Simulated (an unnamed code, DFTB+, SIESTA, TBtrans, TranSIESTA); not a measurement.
# Transport through ethenedithiolate between two Ag chains (relaxed at zero bias, lead layers held)

Which level of theory is enough for the transmission of ethenedithiolate between two Ag chains (relaxed at zero bias, lead layers held)? The current runs along the third cell vector; the first and last atoms are layers of the leads.

Program: SIESTA 5.4.2, the unnamed code, TranSIESTA 5.4.2, TBtrans 5.4.2 and DFTB+ 25.1. Level of theory: PBE, numerical atomic orbitals (DZP), PseudoDojo norm-conserving files converted to PSML; other levels are named step by step, in the first sound run; inputs show where later runs differ. Results are calculated unless marked as measured.

## 1. Starting point

The cell holds 16 atoms: 10 Ag, 2 S, 2 H and 2 C. Cell: a = 9.377 Å, b = 9.000 Å, c = 31.924 Å, α = 90.0°, β = 90.0°, γ = 90.0°. Regions: left electrode layer, 3 atoms (3 Ag); scattering region, 10 atoms (4 Ag, 2 S, 2 H and 2 C); right electrode layer, 3 atoms (3 Ag). Vacuum lies along a and b. The structure's axis is c.

## 2. Relaxation with the leads held

The cell was put together by a script, and a conductance hangs on how the channel binds, so the channel relaxes first, in a cell of fixed length. The input lists the atoms that are held; the electrode layers are among them, since they must match the electrode run.

File RELAX.fdf:

```
SystemLabel RELAX
NumberOfAtoms 16
NumberOfSpecies 4
%block ChemicalSpeciesLabel
  1 47 Ag
  2 16 S
  3 1 H
  4 6 C
%endblock ChemicalSpeciesLabel
LatticeConstant 1.0 Ang
%block LatticeVectors
  9.377461 0.000000 0.000000
  0.000000 9.000000 0.000000
  0.000000 0.000000 31.923852
%endblock LatticeVectors
AtomicCoordinatesFormat Ang
%block AtomicCoordinatesAndAtomicSpecies
  4.688730 4.500000 1.330000 1
  4.688730 4.500000 3.990000 1
  4.688730 4.500000 6.650000 1
  4.688730 4.500000 9.310000 1
  4.688730 4.500000 11.970000 1
  3.541318 4.500004 14.123380 2
  6.127461 4.500004 15.404293 3
  4.044577 4.500004 15.779510 4
  5.332885 4.500003 16.144342 4
  3.250001 4.500004 16.519560 3
  5.836144 4.500005 17.800473 2
  4.688730 4.500000 19.953852 1
  4.688730 4.500000 22.613852 1
  4.688730 4.500000 25.273852 1
  4.688730 4.500000 27.933852 1
  4.688730 4.500000 30.593852 1
%endblock AtomicCoordinatesAndAtomicSpecies
XC.Functional GGA
XC.Authors PBE
PAO.BasisSize DZP
PAO.EnergyShift 0.01 Ry
PAO.SplitNorm 0.15
Mesh.Cutoff 300 Ry
ElectronicTemperature 800 K
Spin non-polarized
MaxSCFIterations 100
SCF.MustConverge false
SCF.DM.Tolerance 0.0002
SCF.H.Tolerance 0.002 eV
SCF.Mixer.Method Pulay
SCF.Mixer.Weight 0.1
SCF.Mixer.History 10
WriteMullikenPop 1
%block kgrid.MonkhorstPack
  1 0 0 0.0
  0 1 0 0.0
  0 0 3 0.0
%endblock kgrid.MonkhorstPack
MD.TypeOfRun Broyden
MD.Steps 40
MD.MaxForceTol 0.05 eV/Ang
MD.MaxDispl 0.15 Ang
Geometry.Must.Converge false
WriteForces true
WriteMDXmol true
%block Geometry.Constraints
  atom [1 -- 3]
  atom [14 -- 16]
%endblock Geometry.Constraints
```

Command:

```sh
OMP_NUM_THREADS=1 mpirun -n 2 siesta RELAX.fdf > relax.out
```

Log:

```text
[set-up: chosen lines alone; mixer, timer, moment and ruler lines and repeats of a warning are left out throughout]
                           *  WELCOME TO SIESTA  *
reinit: Reading from file RELAX.fdf
reinit: System Label: RELAX
Semicore shell(s) with  8 electrons included in the valence for Ag
%block PAO.Basis                 # Define Basis set
# WARNING: This information might be incomplete!
Ag                    5                    # Species label, number of l-shells
 n=4   0   1                         # n, l, Nzeta
   2.481
   1.000
 n=5   0   2                         # n, l, Nzeta
   6.899      5.057
   1.000      1.000
 n=4   1   1                         # n, l, Nzeta
   2.799
   1.000
 n=5   1   1                         # n, l, Nzeta
   6.899
   1.000
 n=4   2   2                         # n, l, Nzeta
   4.369      2.859
   1.000      1.000
S                     2                    # Species label, number of l-shells
 n=3   0   2                         # n, l, Nzeta
   4.449      3.085
   1.000      1.000
 n=3   1   2 P   1                   # n, l, Nzeta, Polarization, NzetaPol
   5.501      3.851
   1.000      1.000
H                     1                    # Species label, number of l-shells
 n=1   0   2 P   1                   # n, l, Nzeta, Polarization, NzetaPol
   5.233      3.529
   1.000      1.000
C                     2                    # Species label, number of l-shells
 n=2   0   2                         # n, l, Nzeta
   4.484      3.048
   1.000      1.000
 n=2   1   2 P   1                   # n, l, Nzeta, Polarization, NzetaPol
   5.436      3.692
   1.000      1.000
%endblock PAO.Basis
siesta: System type = chain
initatomlists: Number of atoms, orbitals, and projectors:     16   252   242
redata: Spin configuration                          = none
redata: Mesh Cutoff                                 =   300.0000 Ry
redata: Max. number of SCF Iter                     =      100
Total number of electrons:   212.000000
siesta: k-grid: Number of k-points = 2
  [ 1 -- 3 ]
  [ 14 -- 16 ]
                        Begin Broyden opt. move =      0
Attempting to read DM from file... Failed...
InitMesh: MESH = 100 x 96 x 360 = 3456000
InitMesh: Mesh cutoff (required, used) =   300.000   314.291 Ry
[...]
iscf     Eharris(eV)        E_KS(eV)     FreeEng(eV)     dDmax    Ef(eV) dHmax(eV)
   scf:    1   -42812.295425   -43006.392102   -43006.803411  1.843100 -2.228510 30.233450
   scf:    2   -43041.778559   -43068.884408   -43069.083856  1.052982 -3.093860 26.854030
   scf:    3   -43099.680840   -43096.847385   -43097.047086  0.605707 -3.715217  7.964863
   scf:    4   -43098.140828   -43101.487079   -43101.569958  0.489313 -3.838372  6.305544
   scf:    5   -43099.734909   -43100.636982   -43100.692287  0.035692 -3.790553  7.318250
   scf:    6   -43082.618743   -43099.499647   -43099.587411  0.715916 -4.277201  9.405100
   scf:    7   -43105.963117   -43104.746596   -43104.941332  0.337068 -4.183547  1.047943
   scf:    8   -43102.109739   -43103.739894   -43103.912636  0.155565 -4.262958  4.326773
   scf:    9   -43103.863455   -43103.802181   -43103.976694  0.006213 -4.258651  4.206980
   scf:   10   -43101.907623   -43104.346718   -43104.520378  0.303409 -4.190614  2.869443
   scf:   11   -43104.247791   -43104.298788   -43104.469625  0.009965 -4.180192  3.024269
   scf:   12   -43104.929450   -43104.863019   -43105.056847  0.127407 -4.198867  0.249019
[... 93 or more further cycles, with the geometry moves between them ...]
   scf:    2   -42993.255231   -43069.011245   -43069.105930  0.473607 -3.835113 24.667593
   scf:    3   -43115.090104   -43104.434433   -43104.604590  0.404683 -4.143148  3.444641
   scf:    4   -43104.761528   -43105.108935   -43105.303892  0.169641 -4.192671  0.796287
   scf:    5   -43105.118532   -43105.137960   -43105.332433  0.037411 -4.183944  0.212142
   scf:    6   -43105.140416   -43105.139434   -43105.334098  0.004297 -4.185235  0.111195
   scf:    7   -43105.118863   -43105.134191   -43105.329268  0.016768 -4.190240  0.305383
   scf:    8   -43105.140059   -43105.140042   -43105.334848  0.012962 -4.186782  0.015547
   scf:    9   -43105.140024   -43105.140037   -43105.334832  0.000380 -4.186708  0.019699
   scf:   10   -43105.139807   -43105.139976   -43105.334827  0.001717 -4.187240  0.024296
   scf:   11   -43105.140060   -43105.140025   -43105.334855  0.000669 -4.187082  0.007424
   scf:   12   -43105.140052   -43105.140041   -43105.334858  0.000398 -4.186979  0.002327
   scf:   13   -43105.140036   -43105.140039   -43105.334859  0.000086 -4.187005  0.000113
SCF Convergence by DM+H criterion
max |DM_out - DM_in|         :     0.0000857722
max |H_out - H_in|      (eV) :     0.0001127345
SCF cycle converged after 13 iterations
[...]
siesta: E_KS(eV) =           -43105.1400
[...]
Max    0.036634    constrained
[...]
outcoor: Relaxed atomic coordinates (Ang):
[...]
siesta: Final energy (eV):
siesta:  Band Struct. =   -6308.736616
siesta:       Kinetic =   14988.511903
siesta:       Hartree =   33000.913633
siesta:         Edftu =       0.000000
siesta:       Eso     =       0.000000
siesta:    Ext. field =       0.000000
siesta:         Exch. =   -6249.414274
siesta:         Corr. =    -361.301795
siesta:     Bulk bias =       0.000000
siesta:   Exch.-corr. =   -6610.716069
siesta:  Ion-electron =  -81709.135414
siesta:       Ion-ion =   -2774.714093
siesta:       Ekinion =       0.000000
siesta: D3 dispersion =       0.000000
siesta:         Total =  -43105.140039
siesta:         Fermi =      -4.187005
[...]
WARNING: BASIS_ENTHALPY and BASIS_HARRIS_ENTHALPY files are deprecated. They will be removed in future releases.
[...]
Mulliken Atomic Populations:
Atom #   charge [q] valence [e]  Species
     1     0.004908   18.995092  Ag
     2    -0.017696   19.017696  Ag
     3     0.034631   18.965369  Ag
     4    -0.076483   19.076483  Ag
     5     0.059956   18.940044  Ag
     6    -0.043446    6.043446  S
     7    -0.205663    1.205663  H
     8     0.243793    3.756207  C
     9     0.243793    3.756207  C
    10    -0.205663    1.205663  H
    11    -0.043445    6.043445  S
    12     0.059956   18.940044  Ag
    13    -0.076483   19.076483  Ag
    14     0.034631   18.965369  Ag
    15    -0.017696   19.017696  Ag
    16     0.004908   18.995092  Ag
--------------------
 Total     0.000000
[...]
Job completed
Job completed
```

Elapsed: 3.7 min, on 2 MPI ranks of AMD EPYC 7R43, shared host; peak memory 0.91 GiB.

Step by step:

```csv
step,energy less that of the first step (eV)
1,0.0000
2,-0.1376
3,-0.2074
4,-0.2234
5,-0.2417
6,-0.2630
7,-0.2688
```

The atoms that moved most (Å):

```csv
atom,dx,dy,dz,length
S6,-0.085,0.000,-0.033,0.091
S11,0.085,0.000,0.033,0.091
H7,0.043,0.000,0.057,0.071
H10,-0.043,0.000,-0.057,0.071
C9,0.013,0.000,0.070,0.071
C8,-0.013,0.000,-0.070,0.071
Ag5,-0.009,0.000,0.042,0.043
Ag12,0.009,0.000,-0.042,0.043
```

Numbers from this step:

```yaml
free_energy: -43105.3349 eV
fermi_energy: -4.187 eV
orbitals: 252
largest_force_component_on_a_free_atom: 0.03663 eV/Å
geometry_steps: 8
```

The path lists 7 of the run's 8 geometries; the energy of the last one is missing from the table. From the first geometry to the last the energy changes by -0.272 eV.

(Part 1 of 5 ends here.)

[Logs are printed without paths, hosts, clocks, repeated set-up lines and the standing remarks that a program may print on its own settings, such as how far it seeks lower states.]

[Hosts, paths, dates, database ids (printed as entryN), source tags and the programs' standing remarks are cut or masked in the printed files.]

[The hand estimate by Mott's formula is printed only where it lies within 25 % of the full integral.]
